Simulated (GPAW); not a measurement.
## zigzag Fe chain, bond 2.597 A: which magnetic order is lowest

Does zigzag Fe chain, bond 2.597 A prefer parallel or opposed moments, or none?

Method: PBE; plane waves with GPAW's PAW setups, scalar-relativistic, in GPAW 26.7.0.

## Step 1: Set-up

The cell holds 2 atoms: 2 Fe. Its edges and angles: a = 12.000 Å, b = 12.000 Å, c = 3.116 Å, α = 90.0°, β = 90.0°, γ = 90.0°. model lattice. Vacuum lies along a and b. The structure's axis is c.

## Step 2: Run 1 (ferro ++)

Parallel moments need no larger cell; this start tests for a ferromagnetic state only.

Contents of order1.py:

```python
import json
import numpy as np
from ase import Atoms
from ase.parallel import paropen, parprint
from gpaw import GPAW

atoms = Atoms(['Fe', 'Fe'],
    cell=[[12.0, 0.0, 0.0],
         [0.0, 12.0, 0.0],
         [0.0, 0.0, 3.1164]],
    scaled_positions=[[0.41343333, 0.5, 0.0],
         [0.58656667, 0.5, 0.5]],
    pbc=True,
    magmoms=[2.8, 2.8])
atoms.calc = GPAW(mode={'name': 'pw', 'ecut': 550},
    xc='PBE',
    kpts={'size': (1, 1, 10), 'gamma': True},
    occupations={'name': 'fermi-dirac', 'width': 0.05},
    convergence={'density': 1e-05, 'energy': 1e-05},
    maxiter=200,
    symmetry={'tolerance': 1e-4},
    txt='order1.txt')
e = atoms.get_potential_energy(force_consistent=True)
res = {'free_energy': e, 'energy_sigma0': atoms.get_potential_energy(), 'fermi_energy': atoms.calc.get_fermi_level()}
res['moments'] = atoms.get_magnetic_moments().tolist()
res['total'] = atoms.get_magnetic_moment()
parprint('site moments (muB):', np.round(res['moments'], 3))
parprint(f"total moment: {res['total']:.3f} muB")
parprint(f'free energy: {e:.6f} eV')
atoms.calc.write('order1.gpw')
with paropen('results.json', 'w') as f:
    json.dump(res, f)
```

The run is started by

```console
$ OMP_NUM_THREADS=1 python3 order1.py > order1.log
```

Output:

```text
site moments (muB): [3.088 3.088]
total moment: 6.803 muB
free energy: -12.442055 eV

--- order1.txt ---
Input parameters:
  mode=PW(ecut=550),
  convergence={'density': 1e-05, 'energy': 1e-05},
  kpts=MonkhorstPack(size=(1, 1, 10), gamma=True),
  maxiter=200,
  occupations=Occupations(name='fermi-dirac', width=0.05),
  symmetry=Symmetry(tolerance=0.0001),
  xc=XC(name='PBE')

Diagonalizing LCAO Hamiltonian
Converting LCAO to pw mode
        .----------------------------.
       /|                            |
      / |                            |
     /  |                            |
    /   .----------------------------.
   /   /                            /
  /   /               Fe           /
 *   /                            /
 |  /           Fe               /
 | /                            /
 |/                            /
 *----------------------------*

Atoms  # Å, Bohr magnetons
|   | symbol |        x |        y |        z |    initial magnetic moments |
|---|--------|----------|----------|----------|-----------------------------|
| 0 |     Fe | 4.961200 | 6.000000 | 0.000000 | ( 0.0000,  0.0000,  2.8000) |
| 1 |     Fe | 7.038800 | 6.000000 | 1.558200 | ( 0.0000,  0.0000,  2.8000) |

Unit cell  # Å
| periodic |         x |         y |        z |   lengths |    angles |
|----------|-----------|-----------|----------|-----------|-----------|
|      yes | 12.000000 |  0.000000 | 0.000000 | 12.000000 | 90.000000 |
|      yes |  0.000000 | 12.000000 | 0.000000 | 12.000000 | 90.000000 |
|      yes |  0.000000 |  0.000000 | 3.116400 |  3.116400 | 90.000000 |

Number of symmetries: 4

BZ-sampling:
  Number of BZ points: 10
  Number of IBZ points: 6

  Monkhorst-Pack size: [1, 1, 10]
  Monkhorst-Pack shift: [0.0, 0.0, 0.05]

K-points  # in reciprocal-cell coordinates
|   |                                coordinates |     weight |
|---|--------------------------------------------|------------|
| 0 | (  0.00000000,   0.00000000,   0.00000000) | 0.10000000 |
| 1 | (  0.00000000,   0.00000000,   0.10000000) | 0.20000000 |
| 2 | (  0.00000000,   0.00000000,   0.20000000) | 0.20000000 |
| 3 | (  0.00000000,   0.00000000,   0.30000000) | 0.20000000 |
| 4 | (  0.00000000,   0.00000000,   0.40000000) | 0.20000000 |
| 5 | (  0.00000000,   0.00000000,   0.50000000) | 0.10000000 |

Plane wave coefficients: 13236
Cutoff: 550.0 eV

Spin-components: 2 (collinear spins)
Bands:           17
Projectors:      12
Spin-degeneracy: 1
Datatype:        complex128

Parallelization:
  kpt:    1
  domain: 1
  band:   1

Density:
  Valence electrons: 16.0
  Components: 2
  Grid points: [70 70 18]
  Charge: 0.0  # |e|

Potential:
  Grid points: [70 70 18]

species:
  Fe:
    name:    Iron
    Z:       26.0
    valence: 8
    core:    18
    charge:  0.0  # [|e|]
    compensation charges:
      type: gauss
      rc: 0.33  # [Å]
      lmax: 2
    cutoffs:
      filter: 2.06  # [Å]
      core: 2.67  # [Å]
    projectors
    | kind |    occ | energy [eV] | rcut [Å] |
    |------|--------|-------------|----------|
    |   4s |  2.000 |      -5.291 |    1.164 |
    |   4p |  0.000 |      -1.326 |    1.058 |
    |   3d |  6.000 |      -7.505 |    1.058 |
    |    s |        |      21.920 |    1.164 |
    |    p |        |      25.885 |    1.058 |
    |    d |        |      19.706 |    1.058 |

    Using partial waves for Fe as LCAO basis

Reference energy: -69238.909200  # eV

eigensolver:
  PPCG
  Converge bands: occupied
  niter=2

density mixing:
  MSR1-Mixer
  Pratt-step length: 0.05
  Maximum mixing coefficient: 0.75
  Old densities: 10
  SVD Regularization: 0.005
  Good broyden scale: 1.0
  Trust region scale: 1.0
  Backstep threshold: 4.0
  History deletion threshold: 6.0
  Fourier metric: weight=20.0, sigma=0.015

occupation numbers:
  Fermi-Dirac:
    width: 0.0500  # eV

poisson solver:
  ecut: 4400.0  # eV

xc functional:
  name: PBE with 2 nearest neighbor stencil

convergence criteria:
- Maximum integral of absolute [dens]ity change: 1e-05 electrons / valence electron
- Maximum [total energy] change in last 3 cyles: 1e-05 eV / valence electron
- Maximum integral of absolute [eigenst]ate change: 4e-08 eV^2 / valence electron
maximum number of iterations: 200

SCF iterations
|iter     |      energy | eigst |  dens |  magmom |
|---------|-------------|-------|-------|---------|
|iter:   1|       0s |  -13.942913 | -0.04 |       |  +5.6099|
|iter:   2|       3s |  -13.241753 | -1.32 | -0.63 |  +5.6193|
|iter:   3|       5s |  -12.351542 | -0.22 | -0.68 |  +5.6995|
|iter:   4|       8s |  -12.273652 | -0.95 | -0.82 |  +6.0148|
|iter:   5|      10s |  -14.214503 | -1.02 | -1.00 |  +6.3266|
|iter:   6|      13s |  -12.389432 | -1.19 | -0.39 |  +6.3804|
|iter:   7|      15s |  -12.438486 | -1.89 | -1.09 |  +6.7970|
|iter:   8|      18s |  -12.416762 | -2.52 | -1.23 |  +6.6885|
|iter:   9|      20s |  -12.425149 | -3.06 | -1.71 |  +6.7776|
|iter:  10|      23s |  -12.428986 | -3.30 | -1.95 |  +6.8003|
|iter:  11|      25s |  -12.429606 | -4.00 | -2.49 |  +6.8091|
|iter:  12|      28s |  -12.429763 | -4.88 | -2.79 |  +6.8046|
|iter:  13|      30s |  -12.429803 | -5.57 | -3.22 |  +6.8039|
|iter:  14|      32s |  -12.429830c| -5.89 | -3.32 |  +6.8037|
|iter:  15|      35s |  -12.429830c| -6.53 | -3.66 |  +6.8033|
|iter:  16|      38s |  -12.429837c| -6.67 | -4.13 |  +6.8035|
|iter:  17|      40s |  -12.429834c| -7.75c| -4.57 |  +6.8035|
|iter:  18|      42s |  -12.429834c| -8.07c| -4.86 |  +6.8035|
|iter:  19|      43s |  -12.429833c| -8.33c| -5.12c|  +6.8035|

Converged in 19 steps
Energy contributions relative to reference atoms: (reference = -69238.909200)

Energy contributions:
  Kinetic:          20.311294
  Coulomb:         -16.796153
  Zero:             -0.082373
  External:          0.000000
  Xc:              -15.850380
  Entropy:          -0.024443
  Spinorbit:         0.000000
  ----------------------------
  Free energy:     -12.442055
  Extrapolated:    -12.429833

dipole moment: (-0.000119, -0.000118, -7.513904)  # |e|*Ang

Total magnetic moment: (0.000000, 0.000000, 6.803492)

Local magnetic moments
|        x |        y |        z |
|----------|----------|----------|
| 0.000000 | 0.000000 | 3.087768 |  # Fe   0
| 0.000000 | 0.000000 | 3.087770 |  # Fe   1

Fermi level: -2.798
Eigenvalues  # (at kpt = [0.000, 0.000, 0.000])
| band index |      eig [eV] | occ [0-1] |      eig [eV] | occ [0-1] |
|------------|---------------|-----------|---------------|-----------|
|          0 |        -7.153 |     1.000 |        -6.558 |     1.000 |
|          1 |        -6.451 |     1.000 |        -4.264 |     1.000 |
|          2 |        -5.938 |     1.000 |        -3.437 |     1.000 |
|          3 |        -5.880 |     1.000 |        -3.067 |     0.995 |
|          4 |        -5.655 |     1.000 |        -2.839 |     0.693 |
|          5 |        -5.603 |     1.000 |        -2.458 |     0.001 |
|          6 |        -5.340 |     1.000 |        -2.368 |     0.000 |
|          7 |        -5.323 |     1.000 |        -2.354 |     0.000 |
|          8 |        -5.242 |     1.000 |        -2.063 |     0.000 |
|          9 |        -5.055 |     1.000 |        -2.063 |     0.000 |
|         10 |        -4.453 |     1.000 |        -2.063 |     0.000 |
|         11 |        -3.989 |     1.000 |        -1.488 |     0.000 |
|         12 |        -2.032 |     0.000 |        -1.484 |     0.000 |
|         13 |        -1.212 |     0.000 |        -0.602 |     0.000 |
|         14 |         0.241 |     0.000 |         0.696 |     0.000 |
|         15 |         0.566 |     0.000 |         0.915 |     0.000 |
|         16 |         1.259 |     0.000 |         1.481 |     0.000 |

No gap
No difference between direct/indirect transitions
```

Elapsed: 49 s, on 1 MPI rank of Intel Xeon 6975P-C (Granite Rapids), shared host; peak memory 0.41 GiB.

Numbers from this step:

| Item | Value |
| --- | --- |
| magnetization | 6.803 μB |
| final state | ferromagnetic |
| largest moment | 3.088 μB |

After 19 cycles the largest moment stands at 3.09 μB.

## Step 3: Run 2 (antiferro +-)

Another pattern of signs weighs the neighbour shells otherwise.

order2.py is the script of step 2 with these lines changed:

```diff
@@ -13,3 +13,3 @@
     pbc=True,
-    magmoms=[2.8, 2.8])
+    magmoms=[2.8, -2.8])
 atoms.calc = GPAW(mode={'name': 'pw', 'ecut': 550},
@@ -21,3 +21,3 @@
     symmetry={'tolerance': 1e-4},
-    txt='order1.txt')
+    txt='order2.txt')
 e = atoms.get_potential_energy(force_consistent=True)
@@ -29,3 +29,3 @@
 parprint(f'free energy: {e:.6f} eV')
-atoms.calc.write('order1.gpw')
+atoms.calc.write('order2.gpw')
 with paropen('results.json', 'w') as f:
```

The run is started by

```console
$ OMP_NUM_THREADS=1 python3 order2.py > order2.log
```

Output:

```text
site moments (muB): [ 3.033 -3.033]
total moment: 0.000 muB
free energy: -11.616870 eV

--- order2.txt ---
Input parameters:
  mode=PW(ecut=550),
  convergence={'density': 1e-05, 'energy': 1e-05},
  kpts=MonkhorstPack(size=(1, 1, 10), gamma=True),
  maxiter=200,
  occupations=Occupations(name='fermi-dirac', width=0.05),
  symmetry=Symmetry(tolerance=0.0001),
  xc=XC(name='PBE')

Diagonalizing LCAO Hamiltonian
Converting LCAO to pw mode
        .----------------------------.
       /|                            |
      / |                            |
     /  |                            |
    /   .----------------------------.
   /   /                            /
  /   /               Fe           /
 *   /                            /
 |  /           Fe               /
 | /                            /
 |/                            /
 *----------------------------*

Atoms  # Å, Bohr magnetons
|   | symbol |        x |        y |        z |    initial magnetic moments |
|---|--------|----------|----------|----------|-----------------------------|
| 0 |     Fe | 4.961200 | 6.000000 | 0.000000 | ( 0.0000,  0.0000,  2.8000) |
| 1 |     Fe | 7.038800 | 6.000000 | 1.558200 | ( 0.0000,  0.0000, -2.8000) |

Unit cell  # Å
| periodic |         x |         y |        z |   lengths |    angles |
|----------|-----------|-----------|----------|-----------|-----------|
|      yes | 12.000000 |  0.000000 | 0.000000 | 12.000000 | 90.000000 |
|      yes |  0.000000 | 12.000000 | 0.000000 | 12.000000 | 90.000000 |
|      yes |  0.000000 |  0.000000 | 3.116400 |  3.116400 | 90.000000 |

Number of symmetries: 4

BZ-sampling:
  Number of BZ points: 10
  Number of IBZ points: 6

  Monkhorst-Pack size: [1, 1, 10]
  Monkhorst-Pack shift: [0.0, 0.0, 0.05]

Plane wave coefficients: 13236
Cutoff: 550.0 eV

Spin-components: 2 (collinear spins)
Bands:           14
Projectors:      12
Spin-degeneracy: 1
Datatype:        complex128

Parallelization:
  kpt:    1
  domain: 1
  band:   1

Density:
  Valence electrons: 16.0
  Components: 2
  Grid points: [70 70 18]
  Charge: 0.0  # |e|

Potential:
  Grid points: [70 70 18]

[... setups left out ...]
Reference energy: -69238.909200  # eV

eigensolver:
  PPCG
  Converge bands: occupied
  niter=2

density mixing:
  MSR1-Mixer
  Pratt-step length: 0.05
  Maximum mixing coefficient: 0.75
  Old densities: 10
  SVD Regularization: 0.005
  Good broyden scale: 1.0
  Trust region scale: 1.0
  Backstep threshold: 4.0
  History deletion threshold: 6.0
  Fourier metric: weight=20.0, sigma=0.015

occupation numbers:
  Fermi-Dirac:
    width: 0.0500  # eV

poisson solver:
  ecut: 4400.0  # eV

xc functional:
  name: PBE with 2 nearest neighbor stencil

convergence criteria:
- Maximum integral of absolute [dens]ity change: 1e-05 electrons / valence electron
- Maximum [total energy] change in last 3 cyles: 1e-05 eV / valence electron
- Maximum integral of absolute [eigenst]ate change: 4e-08 eV^2 / valence electron
maximum number of iterations: 200

SCF iterations
|iter     |      energy | eigst |  dens |  magmom |
|---------|-------------|-------|-------|---------|
|iter:   1|       0s |  -12.971315 | -0.25 |       |  -0.0000|
|iter:   2|       2s |  -12.245293 | -1.30 | -0.62 |  +0.0000|
|iter:   3|       4s |  -11.387232 | -0.29 | -0.70 |  -0.0000|
|iter:   4|       6s |  -11.402584 | -1.07 | -0.93 |  +0.0000|
|iter:   5|       8s |  -11.580074 | -1.55 | -1.14 |  -0.0000|
|iter:   6|      10s |  -11.585759 | -1.60 | -1.32 |  +0.0000|
|iter:   7|      13s |  -11.586479 | -2.60 | -1.88 |  -0.0000|
|iter:   8|      15s |  -11.587650 | -3.48 | -2.01 |  +0.0001|
|iter:   9|      17s |  -11.592267 | -3.40 | -2.30 |  -0.0046|
|iter:  10|      19s |  -11.588091 | -3.59 | -1.54 |  +0.0000|
|iter:  11|      21s |  -11.588778 | -4.41 | -2.67 |  -0.0001|
|iter:  12|      23s |  -11.589537 | -4.11 | -2.84 |  -0.0002|
|iter:  13|      25s |  -11.590168 | -4.26 | -2.88 |  -0.0001|
|iter:  14|      27s |  -11.590235 | -4.63 | -2.85 |  +0.0000|
|iter:  15|      29s |  -11.590668 | -4.59 | -3.23 |  +0.0004|
|iter:  16|      31s |  -11.590619 | -5.37 | -2.66 |  +0.0003|
|iter:  17|      34s |  -11.590650c| -5.69 | -3.44 |  +0.0003|
|iter:  18|      36s |  -11.590716c| -6.15 | -3.86 |  +0.0002|
|iter:  19|      38s |  -11.590687c| -6.69 | -4.14 |  +0.0001|
|iter:  20|      40s |  -11.590705c| -7.07 | -4.35 |  +0.0001|
|iter:  21|      41s |  -11.590701c| -7.61c| -4.84 |  +0.0001|
|iter:  22|      42s |  -11.590698c| -7.84c| -4.85 |  +0.0001|
|iter:  23|      43s |  -11.590700c| -7.91c| -5.26c|  +0.0000|

Converged in 23 steps
Energy contributions relative to reference atoms: (reference = -69238.909200)

Energy contributions:
  Kinetic:          22.023563
  Coulomb:         -18.123701
  Zero:             -0.090374
  External:          0.000000
  Xc:              -15.374017
  Entropy:          -0.052341
  Spinorbit:         0.000000
  ----------------------------
  Free energy:     -11.616870
  Extrapolated:    -11.590700

dipole moment: (-0.000121, -0.000118, -7.524472)  # |e|*Ang

Total magnetic moment: (0.000000, 0.000000, 0.000048)

Local magnetic moments
|        x |        y |         z |
|----------|----------|-----------|
| 0.000000 | 0.000000 |  3.033209 |  # Fe   0
| 0.000000 | 0.000000 | -3.033179 |  # Fe   1

Fermi level: -3.004
Eigenvalues  # (at kpt = [0.000, 0.000, 0.000])
| band index |      eig [eV] | occ [0-1] |      eig [eV] | occ [0-1] |
|------------|---------------|-----------|---------------|-----------|
|          0 |        -7.144 |     1.000 |        -7.144 |     1.000 |
|          1 |        -6.290 |     1.000 |        -6.290 |     1.000 |
|          2 |        -6.003 |     1.000 |        -6.003 |     1.000 |
|          3 |        -5.970 |     1.000 |        -5.970 |     1.000 |
|          4 |        -5.501 |     1.000 |        -5.501 |     1.000 |
|          5 |        -5.152 |     1.000 |        -5.152 |     1.000 |
|          6 |        -3.868 |     1.000 |        -3.868 |     1.000 |
|          7 |        -3.164 |     0.961 |        -3.164 |     0.961 |
|          8 |        -2.667 |     0.001 |        -2.667 |     0.001 |
|          9 |        -2.605 |     0.000 |        -2.606 |     0.000 |
|         10 |        -2.489 |     0.000 |        -2.489 |     0.000 |
|         11 |        -2.459 |     0.000 |        -2.459 |     0.000 |
|         12 |        -1.822 |     0.000 |        -1.822 |     0.000 |
|         13 |        -1.011 |     0.000 |        -1.011 |     0.000 |

Gap: 0.113 eV
Transition (v -> c):
  (s=0, k=2, n=7, [0.00, 0.00, 0.20]) -> (s=0, k=2, n=8, [0.00, 0.00, 0.20])
No difference between direct/indirect transitions
```

It took 49 s on 1 MPI rank; peak memory 0.4 GiB.

This step gave:

| Property | Result |
| --- | --- |
| magnetization | 0 μB |
| final state | antiferromagnetic |
| largest moment | 3.033 μB |

It lies 413 meV a seeded atom over the first start, and its largest moment is 3.03 μB against 3.09 μB.

(Part 1 of 2 ends here.)

[Logs and program files are shortened in this print: banners, set-up blocks, solver, clock and traceback lines can be left out without a mark of their own.]

[Logs are printed without paths, hosts, clocks, repeated set-up lines and the standing remarks that a program may print on its own settings, such as how far it seeks lower states.]

[Hosts, paths, dates, database ids (printed as entryN), source tags and the programs' standing remarks are cut or masked in the printed files.]

[Where a cell is said to come from a database of computed structures, the database is the Materials Project.]
